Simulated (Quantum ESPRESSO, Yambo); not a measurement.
# Sc2CCl2 (MXene monolayer): G0W0 with Yambo, start to end, part 3 of 3

Wanted: ground state, empty states, screening and self-energy for Sc2CCl2 (MXene monolayer).

Quantum ESPRESSO 7.5 and Yambo 5.3.0; PBE and many-body steps on it, plane waves. Known limits of the many-body steps: not at the basis limit.

So far. Step 3 (Bands along the symmetry lines): The gap is 0.900 eV, as in the run before at this level. Step 4 (Empty states on the mesh, 9×9×1 mesh, 378 bands): On this mesh the gap is 0.938 eV. The earlier step found 0.900 eV, so this mesh misses an edge.

## Step 6: Screening and self-energy, 9×9×1 mesh, 186 bands, screening to 142.9 eV

G0W0 replaces the xc potential by the self-energy, built once from these orbitals. Only a window of levels is corrected, while the sums run over the empty bands that the input names.

This step: G0W0 on PBE, plane waves, norm-conserving pseudopotentials.

gw2.in reads:

```
HF_and_locXC
gw0
dyson
ppa
em1d
rim_cut
rim_w
RandQpts= 3000000
RandGvec= 100 RL
CUTGeo= "slab z"
RandGvecW= 9 RL
EXXRLvcs= 74 Ry
VXCRLvcs= 296 Ry
Chimod= "HARTREE"
% BndsRnXp
 1 | 186 |
%
NGsBlkXp= 10.5 Ry
% LongDrXp
 1 | 1 | 0 |
%
% GbndRnge
 1 | 186 |
%
DysSolver= "n"
ExtendOut
PPAPntXp= 27.21138 eV
% QPkrange
 1 | 1 | 19 | 22 |
 5 | 5 | 19 | 22 |
%
```

On the command line:

```bash
OMP_NUM_THREADS=1 mpirun -n 4 yambo -F gw2.in -J gw2 -C gw2 > gw2.log
```

What it wrote:

```text
 Yambo, version 5.3.0

 [02] CORE Variables Setup
 =========================

  [... cell, symmetries and grids as in the set-up ...]

  [02.05] Energies & Occupations
  ==============================

  [X] === General ===
  [X] Electronic Temperature                        :  0.000000  0.000000 [eV K]
  [X] Bosonic    Temperature                        :  0.000000  0.000000 [eV K]
  [X] Finite Temperature mode                       : no
  [X] El. density                                   :  0.21612E+24 [cm-3]
  [X] Fermi Level                                   :  0.552557 [eV]

  [X] === Gaps and Widths ===
  [X] Conduction Band Min                           :  0.937585 [eV]
  [X] Valence Band Max                              :  0.000000 [eV]
  [X] Filled Bands                                  :  20
  [X] Empty Bands                                   :    21   378
  [X] Direct Gap                                    :  1.221756 [eV]
  [X] Direct Gap localized at k                     :   5
  [X] Indirect Gap                                  :  0.937585 [eV]
  [X] Indirect Gap between kpts                     :   1   5
  [X] Last valence band width                       :  0.678224 [eV]
  [X] 1st conduction band width                     :  2.041753 [eV]

 [03] Transferred momenta grid and indexing
 ==========================================

 IBZ Q-points                                      :  12
 BZ  Q-points                                      :   81

 K/Q-points units:
 rlu = crystal or reduced units; cc = cartesian coordinates; iku = interal k-units

 Q [ 1]         [rlu]:  0.000000  0.000000  0.000000
 Q [ 2]         [rlu]: -0.26806E-18  0.11111       0.0000
 Q [ 3]         [rlu]: -0.53612E-18  0.22222       0.0000
 Q [ 4]         [rlu]: -0.80418E-18  0.33333       0.0000
 Q [ 5]         [rlu]: -0.10722E-17  0.44444       0.0000
 Q [ 6]         [rlu]:  0.111111  0.111111  0.000000
 Q [ 7]         [rlu]:  0.111111  0.222222  0.000000
 Q [ 8]         [rlu]:  0.111111  0.333333  0.000000
 Q [ 9]         [rlu]:  0.111111  0.444444  0.000000
 Q [10]         [rlu]:  0.222222  0.222222  0.000000
 Q [11]         [rlu]:  0.222222  0.333333  0.000000
 Q [12]         [rlu]:  0.333333  0.333333  0.000000

 [04] Coloumb potential Random Integration (RIM)
 ===============================================

 Performing RIM of v_slab

  [04.01] RIM initialization
  ==========================

  * Diagonal components only detected *

  8 x (sBL volume)        :  0.019615 [a.u.]
  sBZ random points       :  3000000
  Points outside the sBZ  :  24001124
  RL volume               :  0.198602 [a.u.]
  Integrated volume       :  0.198592 [a.u.]

  [04.02] RIM integrals
  =====================

  Gamma point sphere radius             :  0.029069 [a.u.]
  Points outside the sphere             :  2398760
  [Int_sBZ(q=0) 1/q^2]*(Vol_sBZ)^(-1/3) =:  7.408137
                                 should be <:  7.795600

  Summary of Coulomb integrals for non-metallic bands |Q|[au] RIM/Bare

  Q [1] 0.100000E-4 0.950297 * Q [2] 0.123802 0.963397
  Q [6] 0.214432 1.013709 * Q [3] 0.247605 1.016754
  Q [7] 0.327551 1.015637 * Q [4] 0.371407 1.013604
  Q [10] 0.428864 1.010990 * Q [8] 0.446376 1.010307
  Q [5] 0.495210 1.008602 * Q [11] 0.539642 1.007319
  Q [9] 0.567334 1.006663 * Q [12] 0.643296 1.005198
  Non-periodic chartesian directions : none
  Optical renormalization            :  34.01507 [au]
  Polarizability dimension           : length

 [05] Coloumb potential CutOffslab
 =================================

 Cut directionsZ
 Slab Cutoff:Z
 Symmetry test passed : yes

 [06] Dipoles
 ============

  [06.01] Setup: observables and procedures
  =========================================

  [WARNING] [x,Vnl] slows the Dipoles computation. To neglect it rename the ns.kb_pp file

 [07] Dynamic Dielectric Matrix (PPA)
 ====================================

 [WR./gw2//ndb.pp]---------------------------------------------------------------
  Brillouin Zone Q/K grids (IBZ/BZ)                :   12   81   12   81
  RL vectors                                       :  16563 [WF]
  Coulomb cutoff potential                         : slab z
  Electronic Temperature                           :  0.000000 [K]
  Bosonic    Temperature                           :  0.000000 [K]
  PPA    diel. fun.  energies                      : Perdew, Burke & Ernzerhof(X)+Perdew, Burke & Ernzerhof(C)
  wavefunctions                                    : Perdew, Burke & Ernzerhof(X)+Perdew, Burke & Ernzerhof(C)
  Global Gauge                                     : length
  X matrix size                                    :   725
  X band range                                     :    1  186
  X e/h energy range                               : -1.000000 -1.000000 [eV]
  X Time ordering                                  : R
  X Hxc Kernel                                     : HARTREE
  X Drude frequency                                :  0.000000  0.000000
  X poles                                          :  100.0000 [o/o]
  RL vectors in the sum                            :  16563
  [r,Vnl] included                                 : yes
  Field direction                                  :  0.707107E-5  0.707107E-5   0.00000
  BZ energy Double Grid                            : no
  BZ energy DbGd points                            : 0
  BZ Q point size factor                           : -1.000000
  X Optical Averaged directions                    : none

 [08] Local Exchange-Correlation + Non-Local Fock
 ================================================

 [VXC] Plane waves :  107305
 [EXS] Plane waves :  13371

 QP @ state[ 1 ] K range:  1  1
 QP @ state[ 1 ] b range:  19  22
 QP @ state[ 2 ] K range:   5   5
 QP @ state[ 2 ] b range:  19  22

 [xc] Functional : Perdew, Burke & Ernzerhof(X)+Perdew, Burke & Ernzerhof(C)
 [xc] LIBXC used to calculate xc functional
  PP Number of Atomic Species                      :  3
  NLCC RL compoments                               :  107305
  PP Number of Atomic Species                      :  3
  NLCC RL compoments                               :  107305

 [xc] E_xc :  -19.88334 [Ha]
      E_xc :  -39.76668 [Ry]

  Local XC kind (lXC) : Perdew, Burke & Ernzerhof(X)+Perdew, Burke & Ernzerhof(C)
  Non-Local XC kind (nlXC) : Hartree-Fock

  Corrections @ K [1] :  [eV]
 <19|nlXC|19> = -16.56768 -0.58875E-17 <19|lXC|19> = -15.01760  0.37825E-31
 <20|nlXC|20> = -16.56768  0.14275E-17 <20|lXC|20> = -15.01760 -0.94408E-16
 <21|nlXC|21> = -9.210987  0.85653E-19 <21|lXC|21> = -16.33387  0.94408E-16
 <22|nlXC|22> = -9.210989 -0.25943E-18 <22|lXC|22> = -16.33387  0.13123E-31

  Corrections @ K [5] :  [eV]
 <19|nlXC|19> = -15.97771  0.15005E-16 <19|lXC|19> = -13.90175  0.94408E-16
 <20|nlXC|20> = -16.49715  0.45614E-17 <20|lXC|20> = -14.79812 -0.18882E-15
 <21|nlXC|21> = -8.781441  0.15840E-17 <21|lXC|21> = -14.24502 -0.23602E-16
 <22|nlXC|22> = -9.193243  0.16424E-18 <22|lXC|22> = -16.64808 -0.11859E-29

 [09] Dyson equation: Newton solver
 ==================================

  [09.01] RIM-W interpolation
  ===========================

  [WARNING] RIM-W works only for 2D semiconductors with slab cutoff
  Found compatible q grid: 2D
  q_min[ 1 ]:  0.11111      0.16204E-11   0.0000     [rlu]
   0.111111  0.055556  0.000000 [iku]
  q_min[ 2 ]:  0.26806E-18  0.11111       0.0000     [rlu]
   0.26806E-18  0.11111       0.0000     [iku]
  G-vectors :   9
  G-vectors loaded:   63
  Number of interpolated frequencies:  2

  Evaluating coefficients q = 0
  Evaluating coefficients q = 0

  [09.02] RIM-W integrals
  =======================

  8 x (sBL volume)        :  0.019615 [a.u.]
  sBZ random points       :  3000000
  Points outside the sBZ  :  24001124
  RL volume               :  0.198602 [a.u.]
  Integrated volume       :  0.198592 [a.u.]

  [09.03] RIM integrals
  =====================

  Comparison between head Wc = W - v averages: < Wc > [au] RIM-W/RIM

   < -Wc [Q = 1] > 0.248883E-1 0.358106E-4 * < -Wc [Q = 2] > 0.004743 0.004634
   < -Wc [Q = 3] > 0.100024E-2 0.986314E-3 * < -Wc [Q = 4] > 0.371781E-3 0.368802E-3
   < -Wc [Q = 5] > 0.180683E-3 0.179814E-3 * < -Wc [Q = 6] > 0.001410 0.001387
   < -Wc [Q = 7] > 0.508218E-3 0.503594E-3 * < -Wc [Q = 8] > 0.235561E-3 0.234335E-3
   < -Wc [Q = 9] > 0.127864E-3 0.127431E-3 * < -Wc [Q = 10] > 0.261204E-3 0.259845E-3
   < -Wc [Q = 11] > 0.146239E-3 0.145774E-3 * < -Wc [Q = 12] > 0.928634E-4 0.926747E-4

  Comparison between head Wc = W - v averages: < Wc > [au] RIM-W/RIM

   < -Wc [G = 1,G`=0] > 0.248883E-1 0.358106E-4 * < -Wc [G = 2,G`=0] >-0.001122 0.000000
   < -Wc [G = 3,G`=0] >-0.001122 0.000000 * < -Wc [G = 4,G`=0] >-0.375984E-4  0.00000
   < -Wc [G = 5,G`=0] >-0.375947E-4  0.00000 * < -Wc [G = 6,G`=0] > 0.590998E-4  0.00000
   < -Wc [G = 7,G`=0] > 0.590984E-4  0.00000 * < -Wc [G = 8,G`=0] > 0.115059E-4  0.00000
   < -Wc [G = 9,G`=0] > 0.115051E-4  0.00000

 [10] G0W0 (W PPA)
 =================

 [  GW  ] Bands range     :    1  186
 [GW/PPA] G damping       :  0.100000 [eV]

 QP @ state[ 1 ] K range:  1  1
 QP @ state[ 1 ] b range:  19  22
 QP @ state[ 2 ] K range:   5   5
 QP @ state[ 2 ] b range:  19  22

  Sc/G bands                                       :    1  186
  Sc/G damping                                     :  0.100000 ev
  Sc bands terminator                              : no
  Sx RL components                                 :  13371

  QP @ state[ 1 ] K range                          :  1  1
  QP @ state[ 1 ] b range                          :  19  22
  QP @ state[ 2 ] K range                          :   5   5
  QP @ state[ 2 ] b range                          :  19  22
  GF energies kind                                 : Perdew, Burke & Ernzerhof(X)+Perdew, Burke & Ernzerhof(C)
  GF WF`s kind                                     : Perdew, Burke & Ernzerhof(X)+Perdew, Burke & Ernzerhof(C)
  Xs energies kind                                 : Perdew, Burke & Ernzerhof(X)+Perdew, Burke & Ernzerhof(C)
  Xs WF`s kind                                     : Perdew, Burke & Ernzerhof(X)+Perdew, Burke & Ernzerhof(C)

 [14] Game Over & Game summary
```

Numbers from this step:

| Property | Result |
| --- | --- |
| G0W0 gap on the points computed | 2.143 eV |
| starting gap on the mesh | 0.9376 eV |
| k of the valence top | 0, 0, 0 |
| k of the conduction bottom | 0, 0.4444, 0 |
| least direct G0W0 gap on the computed points | 2.398 eV |
| Z at the valence top | 0.7525 |
| Z at the conduction bottom | 0.7660 |

The gap on the mesh goes from 0.94 eV to 2.14 eV, a correction of +1.21 eV. The start differs from the 0.90 eV found before because the two sample other k points.

Limits: finite bands, cutoff and mesh. v1 is the top filled band, c1 the lowest empty one. The levels before and after the correction (eV, zero at the valence-band top of each column):

```
           conduction bottom  valence top
Kohn-Sham               0.94         0.00
     G0W0               2.14         0.00
```

```csv
,level,energy (eV)
Kohn-Sham,Γ v2-v1,0.000
Kohn-Sham,Γ c1-c2,2.477
Kohn-Sham,(0 0.444 0) v2,-0.664
Kohn-Sham,(0 0.444 0) v1,-0.284
Kohn-Sham,(0 0.444 0) c1,0.938
Kohn-Sham,(0 0.444 0) c2,3.836
G0W0,Γ v2-v1,0.000
G0W0,Γ c1-c2,4.073
G0W0,(0 0.444 0) v2,-0.796
G0W0,(0 0.444 0) v1,-0.255
G0W0,(0 0.444 0) c1,2.143
G0W0,(0 0.444 0) c2,5.496
```

## Step 7: Where the time went

Times are wall times on the hardware named with each run, good to a factor of about two.

```
                          step     time  memory (GiB)
                  ground state     57 s          0.63
bands along the symmetry lines     18 s          0.46
      empty states on the mesh  4.6 min           2.0
```

## Step 8: Results

* PBE gap: 0.90 eV, indirect
* G0W0 gap on the mesh: 2.14 eV
* G0W0 gap over the zone (rigid shift): 2.11 eV
* GW settings: 9×9×1 mesh, 186 bands, screening to 142.9 eV, Godby-Needs plasmon pole
* known limits: not at the basis limit

**Reading.** G0W0 moves the gap on the mesh from 0.94 eV to 2.14 eV (+1.21 eV), with Z of 0.75 and 0.77 at the edges. The mesh misses the band edges by 0.04 eV in all; a rigid shift gives 2.11 eV for the zone. Only 2 of the mesh's irreducible points were corrected, so a valley elsewhere could overtake. The dearest step here is «screening and self-energy». Bands and cutoff are finite, so the gap is not at the basis limit. The miss can reach some tenths of an eV and take either sign; the mesh is an error of its own. In the G0W0 run levels were corrected at 2 k points alone, so a gap called «on the mesh» is the least over those, and an edge elsewhere would be missed.

[Paths, hosts, dates, memory and timing lines, banners, echoed tables and standing remarks are left out of the program output.]

[Logs are printed without paths, hosts, clocks, repeated set-up lines and the standing remarks that a program may print on its own settings, such as how far it seeks lower states.]

[Runs of the session that timed out or met a known fault of the program may be left out.]

[Hosts, paths, dates, database ids (printed as entryN), source tags and the programs' standing remarks are cut or masked in the printed files.]
